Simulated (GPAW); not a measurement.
# The basis that the transmission of a carbon nanotube (3, 3); a Li atom over a ring needs, part 2 of 3

How well does a carbon nanotube (3, 3); a Li atom over a ring conduct at low bias, and how far do basis and functional move the answer?

GPAW 26.7.0; GPAW LCAO, PAW setups; Landauer transmission from Green's functions with principal layers (ASE), zero bias.

So far, conductance (G₀): step 2 (GPAW, szp) 2.00.

## 3. GPAW, sz, basis sz(dzp)

One function for each valence shell of the setup, as for a first survey of a large system.

Contents of run.py:

```python
import json
import numpy as np
from ase import Atoms
from ase.transport.calculators import TransportCalculator
from gpaw import GPAW, FermiDirac
from gpaw.lcao.tools import get_lcao_hamiltonian
from scipy.linalg import eigh

# The junction with lead layers at both ends, along the third cell vector
device = Atoms(
    ['C', 'C', 'C', 'C', 'C', 'C', 'C', 'C', 'C', 'C', 'C', 'C', 'C', 'C', 'C', 'C', 'C', 'C', 'C', 'C', 'C', 'C', 'C', 'C', 'C', 'C', 'C', 'C', 'C', 'C', 'C', 'C', 'C', 'C', 'C', 'C', 'C', 'C', 'C', 'C', 'C', 'C', 'C', 'C', 'C', 'C', 'C', 'C', 'C', 'C', 'C', 'C', 'C', 'C', 'C', 'C', 'C', 'C', 'C', 'C', 'C', 'C', 'C', 'C', 'Li', 'C', 'C', 'C', 'C', 'C', 'C', 'C', 'C', 'C', 'C', 'C', 'C', 'C', 'C', 'C', 'C', 'C', 'C', 'C', 'C', 'C', 'C', 'C', 'C', 'C', 'C', 'C', 'C', 'C', 'C', 'C', 'C', 'C', 'C', 'C', 'C', 'C', 'C', 'C', 'C', 'C', 'C', 'C', 'C', 'C', 'C', 'C', 'C', 'C', 'C', 'C', 'C', 'C', 'C', 'C', 'C', 'C', 'C', 'C', 'C', 'C', 'C', 'C', 'C', 'C', 'C', 'C', 'C', 'C', 'C', 'C', 'C', 'C', 'C', 'C', 'C', 'C', 'C', 'C', 'C'],
    positions=[
        [4.12267, 6.72967, 0.61488],
        [5.01700, 7.79550, 0.61488],
        [5.01700, 4.27250, 0.61488],
        [6.38720, 4.03090, 0.61488],
        [7.59213, 7.34143, 0.61488],
        [8.06800, 6.03400, 0.61488],
        [4.00000, 6.03400, 1.84463],
        [4.47587, 4.72657, 1.84463],
        [5.68080, 8.03710, 1.84463],
        [7.05100, 7.79550, 1.84463],
        [7.05100, 4.27250, 1.84463],
        [7.94534, 5.33833, 1.84463],
        [4.12267, 6.72967, 3.07439],
        [5.01700, 7.79550, 3.07439],
        [5.01700, 4.27250, 3.07439],
        [6.38720, 4.03090, 3.07439],
        [7.59213, 7.34143, 3.07439],
        [8.06800, 6.03400, 3.07439],
        [4.00000, 6.03400, 4.30415],
        [4.47587, 4.72657, 4.30415],
        [5.68080, 8.03710, 4.30415],
        [7.05100, 7.79550, 4.30415],
        [7.05100, 4.27250, 4.30415],
        [7.94534, 5.33833, 4.30415],
        [4.12267, 6.72967, 5.53390],
        [5.01700, 7.79550, 5.53390],
        [5.01700, 4.27250, 5.53390],
        [6.38720, 4.03090, 5.53390],
        [7.59213, 7.34143, 5.53390],
        [8.06800, 6.03400, 5.53390],
[... 109 atom lines left out ...]
        [4.00000, 6.03400, 28.89927],
        [4.47587, 4.72657, 28.89927],
        [5.68080, 8.03710, 28.89927],
        [7.05100, 7.79550, 28.89927],
        [7.05100, 4.27250, 28.89927],
        [7.94534, 5.33833, 28.89927]],
    cell=[[12.068, 0.0, 0.0], [0.0, 12.068, 0.0], [0.0, 0.0, 29.51415]],
    pbc=True,
    magmoms=[0.0, 0.0, 0.0, 0.0, 0.0, 0.0, 0.0, 0.0, 0.0, 0.0, 0.0, 0.0, 0.0, 0.0, 0.0, 0.0, 0.0, 0.0, 0.0, 0.0, 0.0, 0.0, 0.0, 0.0, 0.0, 0.0, 0.0, 0.0, 0.0, 0.0, 0.0, 0.0, 0.0, 0.0, 0.0, 0.0, 0.0, 0.0, 0.0, 0.0, 0.0, 0.0, 0.0, 0.0, 0.0, 0.0, 0.0, 0.0, 0.0, 0.0, 0.0, 0.0, 0.0, 0.0, 0.0, 0.0, 0.0, 0.0, 0.0, 0.0, 0.5, 0.0, 0.0, 0.0, 0.0, 0.5, 0.0, 0.0, 0.0, 0.5, 0.0, 0.5, 0.0, 0.0, 0.0, 0.0, 0.0, 0.0, 0.0, 0.0, 0.0, 0.0, 0.0, 0.0, 0.0, 0.0, 0.0, 0.0, 0.0, 0.0, 0.0, 0.0, 0.0, 0.0, 0.0, 0.0, 0.0, 0.0, 0.0, 0.0, 0.0, 0.0, 0.0, 0.0, 0.0, 0.0, 0.0, 0.0, 0.0, 0.0, 0.0, 0.0, 0.0, 0.0, 0.0, 0.0, 0.0, 0.0, 0.0, 0.0, 0.0, 0.0, 0.0, 0.0, 0.0, 0.0, 0.0, 0.0, 0.0, 0.0, 0.0, 0.0, 0.0, 0.0, 0.0, 0.0, 0.0, 0.0, 0.0, 0.0, 0.0, 0.0, 0.0, 0.0, 0.0])

# One principal layer of the lead: the first 36 atoms of the device
lead = Atoms(
    ['C', 'C', 'C', 'C', 'C', 'C', 'C', 'C', 'C', 'C', 'C', 'C', 'C', 'C', 'C', 'C', 'C', 'C', 'C', 'C', 'C', 'C', 'C', 'C', 'C', 'C', 'C', 'C', 'C', 'C', 'C', 'C', 'C', 'C', 'C', 'C'],
    positions=[
        [4.12267, 6.72967, 0.61488],
        [5.01700, 7.79550, 0.61488],
        [5.01700, 4.27250, 0.61488],
        [6.38720, 4.03090, 0.61488],
        [7.59213, 7.34143, 0.61488],
        [8.06800, 6.03400, 0.61488],
        [4.00000, 6.03400, 1.84463],
        [4.47587, 4.72657, 1.84463],
        [5.68080, 8.03710, 1.84463],
        [7.05100, 7.79550, 1.84463],
        [7.05100, 4.27250, 1.84463],
        [7.94534, 5.33833, 1.84463],
        [4.12267, 6.72967, 3.07439],
        [5.01700, 7.79550, 3.07439],
        [5.01700, 4.27250, 3.07439],
        [6.38720, 4.03090, 3.07439],
        [7.59213, 7.34143, 3.07439],
        [8.06800, 6.03400, 3.07439],
        [4.00000, 6.03400, 4.30415],
        [4.47587, 4.72657, 4.30415],
        [5.68080, 8.03710, 4.30415],
        [7.05100, 7.79550, 4.30415],
        [7.05100, 4.27250, 4.30415],
        [7.94534, 5.33833, 4.30415],
        [4.12267, 6.72967, 5.53390],
        [5.01700, 7.79550, 5.53390],
        [5.01700, 4.27250, 5.53390],
        [6.38720, 4.03090, 5.53390],
        [7.59213, 7.34143, 5.53390],
        [8.06800, 6.03400, 5.53390],
        [4.00000, 6.03400, 6.76366],
        [4.47587, 4.72657, 6.76366],
        [5.68080, 8.03710, 6.76366],
        [7.05100, 7.79550, 6.76366],
        [7.05100, 4.27250, 6.76366],
        [7.94534, 5.33833, 6.76366]],
    cell=[[12.068, 0.0, 0.0], [0.0, 12.068, 0.0], [0.0, 0.0, 7.37854]],
    pbc=True,
    magmoms=[0.0, 0.0, 0.0, 0.0, 0.0, 0.0, 0.0, 0.0, 0.0, 0.0, 0.0, 0.0, 0.0, 0.0, 0.0, 0.0, 0.0, 0.0, 0.0, 0.0, 0.0, 0.0, 0.0, 0.0, 0.0, 0.0, 0.0, 0.0, 0.0, 0.0, 0.0, 0.0, 0.0, 0.0, 0.0, 0.0])

settings = dict(mode='lcao', basis='sz(dzp)', xc='PBE', h=0.2,
                occupations=FermiDirac(0.1), maxiter=250,
                mixer=dict(beta=0.05, nmaxold=8, weight=100.0),
                convergence=dict(density=0.0001))
energies = np.arange(-2, 2 + 1e-9, 0.05)
eta = 0.0001
n1, n2 = 1, 1
# k and -k transmit alike, so half of the mesh across the current serves
mesh = [(i, j) for i in range(n1) for j in range(n2) if (i, j) <= (-i % n1, -j % n2)]
weights = np.array([1 if (i, j) == (-i % n1, -j % n2) else 2 for i, j in mesh]) / (n1 * n2)


def ground_state(atoms, size, txt):
    atoms.calc = GPAW(kpts={'size': size, 'gamma': True}, symmetry={'tolerance': 1e-3}, txt=txt, **settings)
    atoms.get_potential_energy()
    return atoms.calc.get_fermi_level()


def blocks(atoms, fermi, points, nz, cells):
    """H - E_F S and S between cell 0 and the cells above it, at each point across the current."""
    kz = np.arange(nz) / nz
    calc = atoms.calc.fixed_density(kpts=[(*k, z) for k in points for z in kz], symmetry='off', txt=None)
    H, S = get_lcao_hamiltonian(calc)
    H = (H - fermi * S).reshape(len(H), len(points), nz, *S.shape[1:])
    S = S.reshape(H.shape[1:])
    phases = [np.exp(-2j * np.pi * kz * R) / nz for R in cells]
    return [(np.einsum('skzij,z->ksij', H, p), np.einsum('kzij,z->kij', S, p)) for p in phases]


def pair(a, b):
    return np.block([[a, b], [b.T.conj(), a]])


def count_channels(h, s, cells, nk=240):
    """Half the number of times that the lead's bands cross each energy, unfolded to its shortest repeat."""
    b = len(h) // cells
    bands = []
    for k in (np.arange(nk + 1) + 0.5) / nk:
        hk, sk = h[:b, :b].copy(), s[:b, :b].copy()
        for R in range(1, cells):
            phase, block = np.exp(2j * np.pi * k * R), slice(R * b, (R + 1) * b)
            hk += h[:b, block] * phase + (h[:b, block] * phase).T.conj()
            sk += s[:b, block] * phase + (s[:b, block] * phase).T.conj()
        w, u = eigh(sk)
        x = u[:, w > 1e-5] / w[w > 1e-5]**0.5  # drop near-dependent combinations
        bands.append(np.r_[eigh(x.T.conj() @ hk @ x, eigvals_only=True), [1e9] * (w <= 1e-5).sum()])
    below = np.array(bands)[:, :, None] < energies
    return (below[1:] != below[:-1]).sum((0, 1)) / 2


fermi_lead = ground_state(lead, (1, 1, 15), 'lead.txt')
fermi_device = ground_state(device, (1, 1, 3), 'device.txt')
T, channels, eigen, tail, misfit, shifts = [], [], [], 0.0, 0.0, []
for first in range(0, len(mesh), 2):
    points = [(i / n1, j / n2) for i, j in mesh[first:first + 2]]
    (H0k, S0k), (H1k, S1k), (H2k, _) = blocks(lead, fermi_lead, points, 5, range(3))
    [(Hk, Sk)] = blocks(device, fermi_device, points, 2, [0])
    tail = max(tail, abs(H2k).max())
    for H0, S0, H1, S1, H, S in zip(H0k, S0k, H1k, S1k, Hk, Sk):
        n = len(S0)
        # Shift the lead onto the potential of the device's first layer
        shift = ((H[:, 0, 0] - H0[:, 0, 0]) / S0[0, 0]).real.mean()
        shifts.append(shift)
        misfit = max(misfit, abs(H[:, :n, :n] - H0 - shift * S0).max())
        Tk, Ck, Ek = [], [], []
        for s in range(len(H)):
            t = s % len(H0)  # a lead without moments serves both spins
            h1, s1 = pair(H0[t] + shift * S0, H1[t] + shift * S1), pair(S0, S1)
            leads = dict(h1=h1, s1=s1, energies=energies, eta=eta, eta1=eta, eta2=eta)
            calc = TransportCalculator(h=H[s], s=S, eigenchannels=3, **leads)
            Tk.append(calc.get_transmission())
            Ek.append(np.sort(calc.eigenchannels_ne, axis=0)[::-1])
            Ck.append(count_channels(h1, s1, 6))
        T.append(Tk)
        channels.append(Ck)
        eigen.append(Ek)
T, channels = np.array(T), np.array(channels)
mean, open_channels = np.einsum('kse,k->se', T, weights), np.einsum('kse,k->se', channels, weights)

print(f'basis functions: device {len(S)}, principal layer {n}')
print(f'Fermi level: lead {fermi_lead:.4f} eV, device {fermi_device:.4f} eV; lead shifted by {np.mean(shifts):.4f} eV')
print(f'largest coupling past the next layer {tail:.2e} eV, largest misfit of the first layer {misfit:.3f} eV')
print('  E-E_F (eV)   ' + 'T up        T down      channels up  channels down')
for e, t, c in zip(energies, mean.T, open_channels.T):
    print(f'{e:10.3f}  ', *[f'{x:11.4e}' for x in t], *[f'{x:9.4f}' for x in c])

kT = 8.617333e-5 * 500
fine = np.linspace(energies[0], energies[-1], 4001)
both = np.exp(np.interp(fine, energies, np.log(np.maximum(mean.sum(0) * 2 / len(mean), 1e-30))))
fermi = lambda mu: 1 / (1 + np.exp(np.clip((fine - mu) / kT, -200, 200)))
slope = fermi(0) * (1 - fermi(0)) / kT
G = np.trapezoid(both * slope, fine) / 2
seebeck = -np.trapezoid(both * slope * fine, fine) / (2 * G * 500) * 1e6
print(f'conductance at 500 K: {G:.5g} G0 a cell; thermopower {seebeck:.4g} uV/K')
bias = [0.1, 0.2, 0.5, 1.0, 1.5, 2.0]
current = [38.74 * np.trapezoid(both * (fermi(V / 2) - fermi(-V / 2)), fine) for V in bias]
for V, I in zip(bias, current):
    print(f'current from the zero-bias T(E) at {V} V: {I:.5g} uA')
zero = abs(energies).argmin()
json.dump(dict(energies=energies.tolist(), T=mean.tolist(), channels=open_channels.tolist(), G=G, seebeck=seebeck,
               bias=bias, current=current, tail=tail, misfit=misfit, shift=np.mean(shifts), n_device=len(S), n_lead=n,
               fermi=[fermi_lead, fermi_device], energy=device.get_potential_energy(),
               moments=device.get_magnetic_moments().tolist(), mesh=mesh, weights=weights.tolist(),
               T_k=T[:, :, zero].tolist(), eigen=np.array(eigen[0]).tolist()), open('result.json', 'w'))
```

Launch:

```sh
$ OMP_NUM_THREADS=1 OPENBLAS_NUM_THREADS=1 python run.py
```

Output:

```text
basis functions: device 577, principal layer 144
Fermi level: lead -3.6555 eV, device -3.3652 eV; lead shifted by -0.0109 eV
largest coupling past the next layer 3.28e-15 eV, largest misfit of the first layer 0.074 eV
  E-E_F (eV)   T up        T down      [channel counts left out]
    -2.000    9.9889e-01  9.9889e-01
    -1.950    9.9883e-01  9.9882e-01
    -1.900    9.9876e-01  9.9876e-01
    -1.850    9.9869e-01  9.9869e-01
    -1.800    9.9863e-01  9.9863e-01
    -1.750    9.9857e-01  9.9857e-01
    -1.700    9.9852e-01  9.9852e-01
    -1.650    9.9848e-01  9.9847e-01
    -1.600    9.9844e-01  9.9843e-01
    -1.550    9.9840e-01  9.9840e-01
    -1.500    9.9837e-01  9.9836e-01
    -1.450    9.9835e-01  9.9834e-01
    -1.400    9.9833e-01  9.9833e-01
    -1.350    9.9832e-01  9.9832e-01
    -1.300    1.9326e+00  1.9326e+00
    -1.250    1.9502e+00  1.9503e+00
[...]
1.650    4.6503e+00  4.6511e+00
     1.700    4.6830e+00  4.6838e+00
     1.750    4.7119e+00  4.7127e+00
     1.800    4.7379e+00  4.7386e+00
     1.850    4.7613e+00  4.7620e+00
     1.900    4.7826e+00  4.7832e+00
     1.950    4.8015e+00  4.8020e+00
     2.000    4.8209e+00  4.8214e+00
conductance at 500 K: 1.993 G0 a cell; thermopower 0.1579 uV/K
current from the zero-bias T(E) at 0.1 V: 15.441 uA
current from the zero-bias T(E) at 0.2 V: 30.879 uA
current from the zero-bias T(E) at 0.5 V: 77.142 uA
current from the zero-bias T(E) at 1.0 V: 153.57 uA
current from the zero-bias T(E) at 1.5 V: 223.36 uA
current from the zero-bias T(E) at 2.0 V: 282.7 uA
```

It took 5.7 min on 1 thread of Arm Neoverse V2, shared host; peak memory 2.2 GiB.

This step gave:

```
conductance                                    : 1.993 G₀
largest coupling past the next principal layer : 3.28e-15 eV
largest misfit of the first principal layer    : 0.07397 eV
shift that aligns the lead                     : -0.01089 eV
basis functions of the junction                : 577
basis functions of a principal layer           : 144
transmission at the Fermi level, spin up       : 1.994
transmission at the Fermi level, spin down     : 1.994
```

Each spin. The transmission, zone mean by energy, zero at the Fermi level:

| energy (eV) | T, spin up | T, spin down |
| --- | --- | --- |
| -2.00 | 0.999 | 0.999 |
| -1.85 | 0.999 | 0.999 |
| -1.70 | 0.999 | 0.999 |
| -1.60 | 0.998 | 0.998 |
| -1.45 | 0.998 | 0.998 |
| -1.30 | 1.93 | 1.93 |
| -1.15 | 1.96 | 1.96 |
| -1.05 | 1.97 | 1.97 |
| -0.90 | 1.99 | 1.99 |
| -0.75 | 1.99 | 1.99 |
| -0.60 | 2.00 | 2.00 |
| -0.50 | 2.00 | 2.00 |
| -0.35 | 2.00 | 2.00 |
| -0.20 | 2.00 | 2.00 |
| -0.05 | 1.99 | 1.99 |
| 0.00 | 1.99 | 1.99 |
| 0.05 | 1.99 | 1.99 |
| 0.20 | 1.98 | 1.99 |
| 0.35 | 1.97 | 1.97 |
| 0.50 | 1.92 | 1.92 |
| 0.60 | 1.81 | 1.81 |
| 0.75 | 0.963 | 0.965 |
| 0.90 | 1.17 | 1.17 |
| 1.05 | 0.990 | 0.990 |
| 1.15 | 0.998 | 0.998 |
| 1.30 | 3.99 | 3.99 |
| 1.45 | 4.44 | 4.45 |
| 1.60 | 4.61 | 4.61 |
| 1.70 | 4.68 | 4.68 |
| 1.85 | 4.76 | 4.76 |
| 2.00 | 4.82 | 4.82 |

Not self-consistent under bias; the bias window is split evenly. Current through one cell, from the zero-bias transmission against bias:

| bias (V) | current through one cell, from the zero-bias transmission (μA) |
| --- | --- |
| 0.100 | 15.4 |
| 0.200 | 30.9 |
| 0.500 | 77.1 |
| 1.000 | 154 |
| 1.500 | 223 |
| 2.000 | 283 |

Table of transmission of the three most open eigenchannels by energy, zero at the Fermi level:

| energy (eV) | channel 1 up | channel 2 up | channel 3 up | channel 1 down | channel 2 down | channel 3 down |
| --- | --- | --- | --- | --- | --- | --- |
| -2.0000 | 0.999 | 2.8e-12 | 1.6e-12 | 0.999 | 2.8e-12 | 1.6e-12 |
| -1.7500 | 0.999 | 0 | 0 | 0.999 | 0 | 0 |
| -1.5000 | 0.998 | 6.9e-11 | 0 | 0.998 | 7.0e-11 | 0 |
| -1.2500 | 0.998 | 0.952 | 0 | 0.998 | 0.952 | 0 |
| -1.0000 | 0.998 | 0.981 | 0 | 0.998 | 0.982 | 0 |
| -0.7500 | 0.999 | 0.994 | 0 | 0.999 | 0.994 | 0 |
| -0.5000 | 0.999 | 0.998 | 0 | 0.999 | 0.998 | 0 |
| -0.2500 | 0.999 | 0.998 | 0 | 0.999 | 0.998 | 0 |
| 0.0000 | 0.999 | 0.995 | 0 | 0.999 | 0.995 | 0 |
| 0.2500 | 0.997 | 0.984 | 0 | 0.997 | 0.984 | 0 |
| 0.5000 | 0.988 | 0.928 | 0 | 0.988 | 0.929 | 0 |
| 0.7500 | 0.902 | 0.0604 | 4.0e-10 | 0.902 | 0.0626 | 3.8e-10 |
| 1.0000 | 0.898 | 0.00220 | 3.2e-9 | 0.899 | 0.00217 | 3.2e-9 |
| 1.2500 | 0.998 | 0.877 | 0.766 | 0.998 | 0.877 | 0.766 |
| 1.5000 | 0.998 | 0.995 | 0.950 | 0.998 | 0.995 | 0.951 |
| 1.7500 | 0.998 | 0.998 | 0.975 | 0.998 | 0.998 | 0.975 |
| 2.0000 | 0.999 | 0.998 | 0.988 | 0.999 | 0.998 | 0.988 |

At the Fermi level the transmission is 1.99 (T, spin up) and 1.99 (T, spin down). The current reaches 283 μA at 2 V, close to what the ratio of current to bias at 0.1 V would give.

## 4. RPBE in the szp basis: xc = "RPBE"

Back in the szp basis, the functional changes from PBE to RPBE, to set the spread between functionals beside that between bases.

run.py: that of step 3 with these lines changed.

```diff
@@ -97,3 +97,3 @@
 
-settings = dict(mode='lcao', basis='sz(dzp)', xc='PBE', h=0.2,
+settings = dict(mode='lcao', basis='szp(dzp)', xc='RPBE', h=0.2,
                 occupations=FermiDirac(0.1), maxiter=250,
```

Output:

```text
basis functions: device 1300, principal layer 324
Fermi level: lead -2.4683 eV, device -2.2342 eV; lead shifted by -0.0119 eV
largest coupling past the next layer 4.69e-15 eV, largest misfit of the first layer 0.067 eV
  E-E_F (eV)   T up        T down      [channel counts left out]
    -2.000    9.9859e-01  9.9859e-01
    -1.950    9.9848e-01  9.9847e-01
    -1.900    9.9836e-01  9.9836e-01
[...]
1.950    4.8800e+00  4.8808e+00
     2.000    4.8861e+00  4.8869e+00
conductance at 500 K: 1.9955 G0 a cell; thermopower 0.05552 uV/K
current from the zero-bias T(E) at 0.1 V: 15.461 uA
current from the zero-bias T(E) at 0.2 V: 30.918 uA
current from the zero-bias T(E) at 0.5 V: 77.199 uA
current from the zero-bias T(E) at 1.0 V: 150.64 uA
current from the zero-bias T(E) at 1.5 V: 224.58 uA
current from the zero-bias T(E) at 2.0 V: 334.73 uA
```

Wall time 32 min (1 thread); peak memory 3.3 GiB.

This step gave:

| Item | Value |
| --- | --- |
| conductance | 1.996 G₀ |
| largest coupling past the next principal layer | 4.69e-15 eV |
| largest misfit of the first principal layer | 0.06659 eV |
| shift that aligns the lead | -0.01191 eV |
| basis functions of the junction | 1300 |
| basis functions of a principal layer | 324 |
| transmission at the Fermi level, spin up | 1.996 |
| transmission at the Fermi level, spin down | 1.996 |

The conductance equals that of the szp run to 0.2 %.

## 5. The ladder

Times are for 1 thread of Arm Neoverse V2, shared host. The runs compared:

| no. | run | conductance (G₀) | time | memory (GiB) |
| --- | --- | --- | --- | --- |
| 1 | szp | 1.996 | 33 min | 3.3 |
| 2 | sz | 1.993 | 5.7 min | 2.2 |
| 3 | szp RPBE | 1.996 | 32 min | 3.3 |

## 6. Comparison

The curves are compared point by point over the common energies.

This step: comparison of transmission and cost over codes and levels (GPAW 26.7.0).

Ladder, by row:

| step | code | T at the Fermi level (sum over the listed spins) | conductance (G0) | r.m.s. T(E) from the first | wall time (s) | peak memory (GiB) | threads |
| --- | --- | --- | --- | --- | --- | --- | --- |
| szp | GPAW | 3.993 | 1.996 | 0 | 1974 | 3.26 | 1 |
| sz | GPAW | 3.987 | 1.993 | 2.163 | 342.9 | 2.16 | 1 |
| szp-RPBE | GPAW | 3.993 | 1.996 | 0.1674 | 1922 | 3.26 | 1 |

The transmission, zone mean, sum over the listed spins by energy, zero at the Fermi level:

| energy (eV) | szp | sz | szp-RPBE |
| --- | --- | --- | --- |
| -2.000 | 2.00 | 2.00 | 2.00 |
| -1.800 | 2.00 | 2.00 | 2.00 |
| -1.600 | 2.00 | 2.00 | 2.00 |
| -1.400 | 1.99 | 2.00 | 1.99 |
| -1.200 | 3.75 | 3.91 | 3.79 |
| -1.000 | 3.90 | 3.96 | 3.90 |
| -0.800 | 3.95 | 3.98 | 3.95 |
| -0.600 | 3.97 | 3.99 | 3.97 |
| -0.400 | 3.98 | 3.99 | 3.98 |
| -0.350 | 3.99 | 3.99 | 3.99 |
| -0.200 | 3.99 | 3.99 | 3.99 |
| 0.000 | 3.99 | 3.99 | 3.99 |
| 0.200 | 3.98 | 3.97 | 3.98 |
| 0.400 | 3.85 | 3.91 | 3.82 |
| 0.600 | 3.53 | 3.61 | 3.59 |
| 0.700 | 3.72 | 2.79 | 3.66 |
| 0.800 | 5.86 | 1.94 | 6.49 |
| 1.000 | 8.68 | 1.80 | 8.73 |
| 1.200 | 9.26 | 5.47 | 9.28 |
| 1.400 | 9.49 | 8.70 | 9.49 |
| 1.600 | 9.62 | 9.23 | 9.62 |
| 1.800 | 9.71 | 9.48 | 9.71 |
| 2.000 | 9.77 | 9.64 | 9.77 |

(Part 2 of 3 ends here.)

[Logs are printed without paths, hosts, clocks, repeated set-up lines and the standing remarks that a program may print on its own settings, such as how far it seeks lower states.]

[Hosts, paths, dates, database ids (printed as entryN), source tags and the programs' standing remarks are cut or masked in the printed files.]
